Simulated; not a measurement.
Consider 1 ML Co on Nb(110), 2 substrate layers.

The cell holds 6 atoms: 4 Nb and 2 Co. Cell: a = 2.882 Å, b = 5.764 Å, c = 18.468 Å, α = 90.0°, β = 90.0°, γ = 109.5°. pseudomorphic film on a typed substrate lattice, hard-sphere layer spacings, unrelaxed, 14 A of vacuum. Vacuum lies along c.

```
Nb Co
1.0
     1.66395   -2.35318    0.00000
     3.32790    4.70636    0.00000
     0.00000    0.00000   18.46810
Nb Co
4 2
Direct
  0.00000 0.00000 0.37903
  0.00000 0.50000 0.37903
  0.50000 0.25000 0.50645
  0.50000 0.75000 0.50645
  0.00000 0.00000 0.62097
  0.00000 0.50000 0.62097
```

Computed with an electronic-structure code: LDA; plane-wave spin-polarised DFT, collinear, PAW, self-consistent single point; PAW set soft_1. Run with cutoff 420 eV, 14×7×1 k-mesh, Fermi-Dirac occupations, smearing width 0.15 eV, initial order antiferro q=(0,1/2,0) +-, supercell matrix ([1, 0, 0], [0, 2, 0], [0, 0, 1]), start orbitals atoms, PAW set soft 1, starting moments 0 0 0 0 2 -2 μB. Functional: LDA.

In doubt: warnings of the run leave room for a lower electronic state, so energies may not be the lowest and differences between runs may mislead.

Q: Predict the site moment.

Opposed moments of equal size cancel, so the cell has no net moment. Symmetry leaves 3 kinds of site among the 6 atoms, and equivalent atoms carry values of equal size. Of the site moment by atom, the largest in size is 1.49 μB, on Co5.

Site moment by atom:

```
atom  site moment (μB)
 Nb1             -0.04
 Nb2              0.04
 Nb3              0.00
 Nb4              0.00
 Co5              1.49
 Co6             -1.49
```

[Logs and program files are shortened in this print: banners, set-up blocks, solver, clock and traceback lines can be left out without a mark of their own.]

The run (SCF, LDA, spin-polarised, Nb2Co, 6 atoms, k-mesh 14×7×1, cutoff 420 eV) took 43 s on 4 threads of Arm Neoverse V1, shared host.

[Logs are printed without paths, hosts, clocks, repeated set-up lines and the standing remarks that a program may print on its own settings, such as how far it seeks lower states.]

[Hosts, paths, dates, database ids (printed as entryN), source tags and the programs' standing remarks are cut or masked in the printed files.]

[Where a cell is said to come from a database of computed structures, the database is the Materials Project.]
